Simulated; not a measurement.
## K on Fe(110): change of the work function

How does one ordered layer of K (longbridge site) change the work function of Fe(110), and what dipole does each adsorbate carry?

Method: plane-wave DFT, PBE, built-in PAW, in the first sound run; inputs show where later runs differ.

Report form: the programs' logs are mostly left out.

**1. The structure**

The cell holds 4 atoms: 4 Fe. Cell: a = 2.485 Å, b = 2.485 Å, c = 24.088 Å, α = 90.0°, β = 90.0°, γ = 70.5°. Vacuum lies along c.

**2. The clean slab**

The bare slab comes first, as the zero from which every change is counted. The two lowest layers are held at bulk places and the upper ones relax. The dipole correction removes the false field that a one-sided slab makes across the periodic vacuum, so each face gets a flat vacuum level of its own.

input.yaml reads:

```yaml
crystal:
  lattice:
    - [2.029396462, -1.435, 0.0]
    - [2.029396462, 1.435, 0.0]
    - [0.0, 0.0, 24.088189386]
  atoms:
    - { symbol: Fe, position: [0.0, 0.0, 0.3736270857], spin: 2.5 }
    - { symbol: Fe, position: [0.5, 0.5, 0.4578756952], spin: 2.5 }
    - { symbol: Fe, position: [0.0, 0.0, 0.5421243048], spin: 2.5 }
    - { symbol: Fe, position: [0.5, 0.5, 0.6263729143], spin: 2.5 }
magnetization:
  spin_polarized: true
kpoints:
  mp_grid: { grid: [13, 13, 1] }
hamiltonian:
  xc: pbe
scf:
  occupations: { method: fermi_dirac, width: 0.1 }
  convergence: { dr2_threshold: 1.0e-08 }
efield:
  axis: 3
  dipole_correction: true
  ramp_position: 0.97
  ramp_width: 0.06
relax:
  f_tol: 0.02
  max_steps: 60
  constraints: [{ sites: [0, 1] }]
output:
  write_potential: true
  write_density: true
  volumetric_format: npy
```

Run with:

```console
> dft run input.yaml --threads 4 --pin off --max-ram 12288MiB --backend cpu --events-out ev --progress --plain --runs-dir out
```

Run time: 67 s. Hardware: 4 threads of Arm Neoverse V2, shared host; peak memory 0.84 GiB.

The steps of the relaxation:

```
step  energy less that of the first step (eV)  largest force component (eV/Å)
   1                                   0.0000                          0.2690
   2                                  -0.0067                          0.1550
   3                                  -0.0098                          0.0064
```

Forces are held to the 4 operations that the run works with; a distortion that breaks them can't arise in this run.

The atoms that moved most (Å):

| atom | dx | dy | dz | length |
| --- | --- | --- | --- | --- |
| Fe4 | 0.000 | 0.000 | -0.086 | 0.086 |
| Fe3 | 0.000 | 0.000 | -0.024 | 0.024 |

This step gave:

```
energy at zero smearing        : -17920.1133 eV
total moment                   : 10.03 μB
site moments                   : 2.656, 2.397, 2.356, 2.609 μB
work function, upper face      : 4.728 eV
work function, lower face      : 4.750 eV
dipole along the normal        : 6.90e-4 e·Å
step between the vacuum levels : -0.02144 eV
```

Running mean over 2.029 Å of the planar mean; the ramp of the sawtooth is left out. Electron's electrostatic potential energy less the Fermi level against z:

```
z (Å)  electron's electrostatic potential energy less the Fermi level (eV)
  3.0                                                                 4.75
  3.5                                                                 4.75
  4.0                                                                 4.75
  4.5                                                                 4.75
  5.0                                                                 4.74
  5.5                                                                 4.73
  6.0                                                                 4.68
  6.5                                                                 4.50
  7.0                                                                 3.91
  7.5                                                                 1.67
  8.0                                                                -3.19
  8.5                                                                -7.80
  9.0                                                                -9.41
  9.5                                                                -9.51
 10.0                                                                -9.48
 10.5                                                                -9.47
 11.0                                                                -9.48
 11.5                                                                -9.59
 12.0                                                                -9.68
 12.5                                                                -9.62
 13.0                                                                -9.56
 13.5                                                                -9.86
 14.0                                                                -10.1
 14.5                                                                -9.92
 15.0                                                                -9.49
 15.5                                                                -7.82
 16.0                                                                -3.21
 16.5                                                                 1.67
 17.0                                                                 3.88
 17.5                                                                 4.48
 18.0                                                                 4.66
 18.5                                                                 4.71
 19.0                                                                 4.72
 19.5                                                                 4.73
 20.0                                                                 4.73
 20.5                                                                 4.73
 21.0                                                                 4.73
```

Site moment by atom:

| atom | site moment (μB) |
| --- | --- |
| Fe1 | 2.66 |
| Fe2 | 2.40 |
| Fe3 | 2.36 |
| Fe4 | 2.61 |

The relaxation took 3 steps and lowered the energy by 0.0098 eV; the largest force on the free atoms ends at 0.0064 eV/Å.

The work function of the upper face is 4.73 eV.

**3. The covered slab**

System of this step: KFe16 (K/Fe(110)). The cell holds 17 atoms: 16 Fe and 1 K. Cell: a = 4.971 Å, b = 4.971 Å, c = 27.214 Å, α = 90.0°, β = 90.0°, γ = 70.5°. Vacuum lies along c.

The clean slab as it ended is repeated in the plane and the adsorbate is set on one face; the cell's size fixes the coverage, and the k-mesh shrinks with it to keep the sampling density about even. Adsorbate and upper layers relax, since the dipole depends on the height.

input.yaml reads:

```yaml
crystal:
  lattice:
    - [4.058792924, -2.87, 0.0]
    - [4.058792924, 2.87, 0.0]
    - [0.0, 0.0, 27.213597008]
  atoms:
    - { symbol: Fe, position: [0.0, 0.0, 0.3307170308], spin: 2.66 }
    - { symbol: Fe, position: [0.25, 0.25, 0.4052899166], spin: 2.4 }
    - { symbol: Fe, position: [0.0, 0.0, 0.4789971749], spin: 2.36 }
    - { symbol: Fe, position: [0.25, 0.25, 0.5512729726], spin: 2.61 }
    - { symbol: Fe, position: [0.0, 0.5, 0.3307170308], spin: 2.66 }
    - { symbol: Fe, position: [0.25, 0.75, 0.4052899166], spin: 2.4 }
    - { symbol: Fe, position: [0.0, 0.5, 0.4789971749], spin: 2.36 }
    - { symbol: Fe, position: [0.25, 0.75, 0.5512729726], spin: 2.61 }
    - { symbol: Fe, position: [0.5, 0.0, 0.3307170308], spin: 2.66 }
    - { symbol: Fe, position: [0.75, 0.25, 0.4052899166], spin: 2.4 }
    - { symbol: Fe, position: [0.5, 0.0, 0.4789971749], spin: 2.36 }
    - { symbol: Fe, position: [0.75, 0.25, 0.5512729726], spin: 2.61 }
    - { symbol: Fe, position: [0.5, 0.5, 0.3307170308], spin: 2.66 }
    - { symbol: Fe, position: [0.75, 0.75, 0.4052899166], spin: 2.4 }
    - { symbol: Fe, position: [0.5, 0.5, 0.4789971749], spin: 2.36 }
    - { symbol: Fe, position: [0.75, 0.75, 0.5512729726], spin: 2.61 }
    - { symbol: K, position: [0.0, 0.0, 0.6692829692] }
magnetization:
  spin_polarized: true
kpoints:
  mp_grid: { grid: [7, 7, 1] }
hamiltonian:
  xc: pbe
scf:
  occupations: { method: fermi_dirac, width: 0.1 }
  convergence: { dr2_threshold: 1.0e-08 }
efield:
  axis: 3
  dipole_correction: true
  ramp_position: 0.97
  ramp_width: 0.06
relax:
  f_tol: 0.02
  max_steps: 60
  constraints: [{ sites: [0, 1, 4, 5, 8, 9, 12, 13] }]
output:
  bader: true
  dos: { projected: true, e_range: [-8, 4] }
  write_potential: true
  write_density: true
  volumetric_format: npy
  elf: true
```

It took 13 min on 4 threads; peak memory 4.7 GiB; 51 min of CPU time.

Relaxation path:

```csv
step,energy less that of the first step (eV),largest force component (eV/Å)
1,0.0000,0.3672
2,-0.0239,0.3115
3,-0.0653,0.0315
4,-0.0659,0.0105
```

Forces are held to the 4 operations that the run works with; a distortion that breaks them can't arise in this run.

The atoms that moved most (Å):

```csv
atom,dx,dy,dz,length
K17,0.000,0.000,-0.283,0.283
Fe16,0.001,0.000,0.041,0.041
Fe4,-0.001,0.000,0.041,0.041
Fe11,0.000,0.000,0.011,0.011
Fe7,0.000,0.000,0.011,0.011
Fe8,0.000,-0.008,-0.003,0.008
Fe12,0.000,0.008,-0.003,0.008
```

Numbers from this step:

- energy at zero smearing: -73219.2106 eV
- total moment: 39.91 μB
- work function, upper face: 1.901 eV
- work function, lower face: 4.737 eV
- dipole along the normal: 0.3651 e·Å
- step between the vacuum levels: -2.836 eV

Running mean over 2.029 Å of the planar mean; the ramp of the sawtooth is left out. The electron's electrostatic potential energy less the Fermi level by z:

```
z (Å)  electron's electrostatic potential energy less the Fermi level (eV)
  3.5                                                                 4.74
  4.0                                                                 4.74
  4.5                                                                 4.74
  5.0                                                                 4.73
  5.5                                                                 4.72
  6.0                                                                 4.67
  6.5                                                                 4.49
  7.0                                                                 3.89
  7.5                                                                 1.69
  8.0                                                                -3.19
  8.5                                                                -7.82
  9.0                                                                -9.40
  9.5                                                                -9.51
 10.0                                                                -9.47
 10.5                                                                -9.47
 11.0                                                                -9.47
 11.5                                                                -9.55
 12.0                                                                -9.63
 12.5                                                                -9.58
 13.0                                                                -9.53
 13.5                                                                -9.77
 14.0                                                                -9.97
 14.5                                                                -9.82
 15.0                                                                -9.44
 15.5                                                                -7.95
 16.0                                                                -3.83
 16.5                                                              0.00517
 17.0                                                                0.505
 17.5                                                               -0.623
 18.0                                                                -1.34
 18.5                                                                -1.22
 19.0                                                               -0.254
 19.5                                                                0.810
 20.0                                                                 1.35
 20.5                                                                 1.60
 21.0                                                                 1.74
 21.5                                                                 1.81
 22.0                                                                 1.85
 22.5                                                                 1.88
 23.0                                                                 1.89
 23.5                                                                 1.89
 24.0                                                                 1.90
```

The density of states has structure finer than the step of the table below, so its rows give means over 0.5 eV, whole bins alone (the curve runs from -8 to 1.98 eV). Peaks (eV: height): total -3.28: 42.1, -3.22: 40.0, -1.41: 59.4, -1.17: 74.1, -1.08: 72.6, -0.99: 61.2, 1.95: 44.4; up -3.28: 36.2, -3.22: 34.4, -1.41: 32.8, -1.17: 45.3, -1.08: 43.4, -0.99: 40.9, -0.93: 38.7; down -1.41: 26.6, -1.08: 29.2, -0.75: 25.9, -0.57: 21.1, 1.41: 28.2, 1.80: 28.9, 1.95: 41.8.

Density of states against energy, zero at the Fermi level; means over each step; values in states/eV a cell:

```csv
energy (eV),total,up,down
-7.5,0.890,0.464,0.426
-7.0,0.971,0.501,0.470
-6.5,1.76,1.03,0.732
-6.0,2.16,1.23,0.928
-5.5,2.58,1.23,1.35
-5.0,4.13,3.19,0.941
-4.5,10.1,8.12,1.97
-4.0,15.8,13.7,2.09
-3.5,15.5,11.8,3.64
-3.0,26.7,21.5,5.21
-2.5,29.1,20.9,8.20
-2.0,19.3,12.1,7.20
-1.5,36.6,23.3,13.2
-1.0,52.5,31.9,20.6
-0.5,30.3,13.0,17.3
0.0,18.6,8.28,10.4
0.5,12.5,3.33,9.14
1.0,17.0,3.22,13.7
1.5,27.8,3.44,24.3
```

Projected DOS per atom over height of the atomic layer and energy from the Fermi level. Layers: Fe4 Fe4 Fe4 Fe4 K from below.

Values in states/eV, 22 rows by 5 columns, each cell a mean:
```
1.82 1.77 1.69 1.72 0.31
1.35 1.28 1.32 1.35 0.49
1.03 0.68 0.68 1.06 0.53
0.71 0.44 0.44 0.75 0.62
1.30 1.06 1.11 1.19 0.40
1.90 1.78 1.71 1.72 0.29
2.74 3.28 3.19 2.96 0.55
2.62 2.44 2.50 2.60 0.15
1.48 0.89 0.89 1.45 0.09
1.90 1.36 1.36 1.86 0.06
1.65 1.50 1.45 1.72 0.06
1.40 1.65 1.69 1.42 0.02
0.84 0.83 0.81 0.83 0.02
0.74 0.99 1.03 0.78 0.02
0.41 0.69 0.75 0.45 0.02
0.20 0.25 0.26 0.21 0.01
0.12 0.17 0.17 0.13 0.01
0.12 0.16 0.15 0.12 0.01
0.09 0.14 0.14 0.09 0.01
0.03 0.10 0.10 0.04 0.00
0.02 0.09 0.09 0.03 0.00
0.01 0.05 0.05 0.02 0.00
```
Columns: height of the atomic layer (Å) from 9 to 17.9 (not evenly spaced); rows upwards: energy from the Fermi level (eV) from -7.96 to 1.95.

Projected DOS per atom, spin up over height of the atomic layer and energy from the Fermi level. Layers: Fe4 Fe4 Fe4 Fe4 K from below.

Ten even steps from '_' (0.00 states/eV) to '@' (2.19 states/eV), each cell a mean:
```
__________
________..
________..
________..
..----::..
::====::__
##@@@@##__
@@****%%__
++::::==__
**----**__
**====**__
++++**++__
--::::::__
::====--__
..::::..__
__________
__________
__________
__________
__________
__________
__________
```
Columns: height of the atomic layer (Å) from 9 to 17.9 (not evenly spaced); rows upwards: energy from the Fermi level (eV) from -7.96 to 1.95.

Projected DOS per atom, spin down over height of the atomic layer and energy from the Fermi level. Layers: Fe4 Fe4 Fe4 Fe4 K from below.

Ten even steps from '0' (0.00 states/eV) to '9' (1.73 states/eV), each cell a mean:
```
99891
76671
53351
31131
52240
74460
66572
36640
22220
23320
12210
11210
01110
00000
00000
00000
00000
00000
00000
00000
00000
00000
```
Columns: height of the atomic layer (Å) from 9 to 17.9 (not evenly spaced); rows upwards: energy from the Fermi level (eV) from -7.96 to 1.95.

Site moment by atom:

| atom | site moment (μB) |
| --- | --- |
| Fe1 | 2.66 |
| Fe2 | 2.41 |
| Fe3 | 2.35 |
| Fe4 | 2.62 |
| Fe5 | 2.66 |
| Fe6 | 2.40 |
| Fe7 | 2.40 |
| Fe8 | 2.56 |
| Fe9 | 2.66 |
| Fe10 | 2.40 |
| Fe11 | 2.40 |
| Fe12 | 2.56 |
| Fe13 | 2.66 |
| Fe14 | 2.41 |
| Fe15 | 2.35 |
| Fe16 | 2.62 |
| K17 | -0.01 |

Spin density in the ca plane at fractional y = 0.000, with atoms of Fe and K within 0.2 Å of it.

Ten even steps from '0' (0.0 e/Å³) to '9' (4.8 e/Å³), each cell a mean:
```
15620000000155100000000000000000000000000000
00000000000000000000000000000000000000000000
00000000000000000000000000000000000000000000
00000000000000000000000000000000000000000000
01100000000001000000000000000000000000000000
15620000000156200000000000000000000000000000
28920000000178200000000000000000000000000000
02210000000022100000000000000000000000000000
00000000000000000000000000000000000000000000
00000000000000000000000000000000000000000000
00000000000000000000000000000000000000000000
02210000000022100000000000000000000000000000
28930000000179200000000000000000000000000000
```
Columns run along c (16.0 Å, from fractional 0.31 to 0.90 of the cell), rows up along a (5.0 Å). Atoms in or near the plane, at fractional coordinates: Fe at (0.33, 0.00), Fe at (0.48, 0.00), Fe at (0.33, 0.50), Fe at (0.48, 0.50), K at (0.66, 0.00).

ELF of down spins in the ca plane at fractional y = 0.000, with atoms of Fe and K within 0.2 Å of it. It is the smooth field of the valence electrons, not physical close to the nuclei.

Ten even steps from '0' (0.00) to '9' (0.87), each cell a mean:
```
48852554542488524545651399899620001100000000
14423543453134225434552169998410001100000000
33335543455422355434553015764100001100000000
32235543455322355444554200110000011000000000
14423543453134225434566420000000111000000000
48852554542388524545677642111111111000000000
59962555542499624555677653211111110000000000
36632554452266324544566531000001111000000000
12224543454222235434555310000000111000000000
43345543455433455444553102331000011000000000
12224543454222235434552148986200001100000000
36632554452266324545651289999610001100000000
69962455542599624556751399799720001100000000
```
Columns run along c (16.0 Å, from fractional 0.31 to 0.90 of the cell), rows up along a (5.0 Å). Atoms in or near the plane, at fractional coordinates: Fe at (0.33, 0.00), Fe at (0.48, 0.00), Fe at (0.33, 0.50), Fe at (0.48, 0.50), K at (0.66, 0.00).

Electrostatic potential energy in the ca plane at fractional y = 0.000, with atoms of Fe and K within 0.2 Å of it. With pseudopotentials it is smooth inside the atoms' cores, unlike the true potential.

Values in eV, 7 rows by 16 columns, each cell a mean:
```
-34 -14   4   2 -32 -14   4   6  -1 -33 -10   4   6   6   6   7
 -1   3   2   4   0   3   3   5   5  -1   2   5   6   6   6   7
-25  -9   3   3 -24  -9   4   6   7   5   5   6   6   6   6   7
-44 -21   4   1 -42 -22   5   6   7   6   6   6   6   6   6   7
-14  -3   3   3 -13  -3   3   5   6   5   5   6   6   6   6   7
 -7   0   3   4  -6   1   3   5   4  -7   0   5   6   6   6   7
-41 -19   4   1 -40 -19   5   6  -3 -40 -13   4   6   6   6   7
```
Columns run along c (16.0 Å, from fractional 0.31 to 0.90 of the cell; values clipped at the 3rd and 97th percentile), rows up along a (5.0 Å). Atoms in or near the plane, at fractional coordinates: Fe at (0.33, 0.00), Fe at (0.48, 0.00), Fe at (0.33, 0.50), Fe at (0.48, 0.50), K at (0.66, 0.00).

The relaxation took 4 steps and lowered the energy by 0.066 eV; the largest force on the free atoms ends at 0.010 eV/Å.

By hand: a sheet of dipoles makes a step −p/(ε₀A) in the electron's potential. With e/ε₀ = 180.95 V·Å, p = 0.3651 e·Å and A = 23.30 Å², that is −180.95 × (0.3651) / 23.30 = -2.836 eV, and the two vacuum levels of the run differ by -2.836 eV.

The covered face has 1.90 eV, -2.83 eV against the clean one; the bare back face has moved by -0.01 eV, a measure of how thin the slab is.

**4. Work function against coverage**

This step: plane-wave DFT, PBE, built-in PAW; work function against coverage.

The runs are now put side by side.

Numbers from this step:

* work function of the clean face: 4.728 eV
* largest change of the work function: -2.828 eV

Work function of the covered face against coverage:

```
coverage (adsorbates/nm²)  work function of the covered face (eV)
                     0.00                                    4.73
                     4.29                                    1.90
```

The dipole per adsorbate comes from the change of the cell's dipole. Coverage, by row:

```
coverage (1/nm²)  coverage (ML)  work function (eV)  change (eV)  dipole per adsorbate, positive end outwards (debye)  mean height of the added atoms over the highest substrate atom (Å)
           4.292           0.25               1.901       -2.828                                                1.741                                                               2.887
```

[end of part 1 of 2]

[Logs are printed without paths, hosts, clocks, repeated set-up lines and the standing remarks that a program may print on its own settings, such as how far it seeks lower states.]

[Hosts, paths, dates, database ids (printed as entryN), source tags and the programs' standing remarks are cut or masked in the printed files.]

[Maps of the electrostatic potential energy from the program leave out the sawtooth potential of an applied field or a dipole correction, so their vacuum need not be flat; planar profiles and work functions include it.]
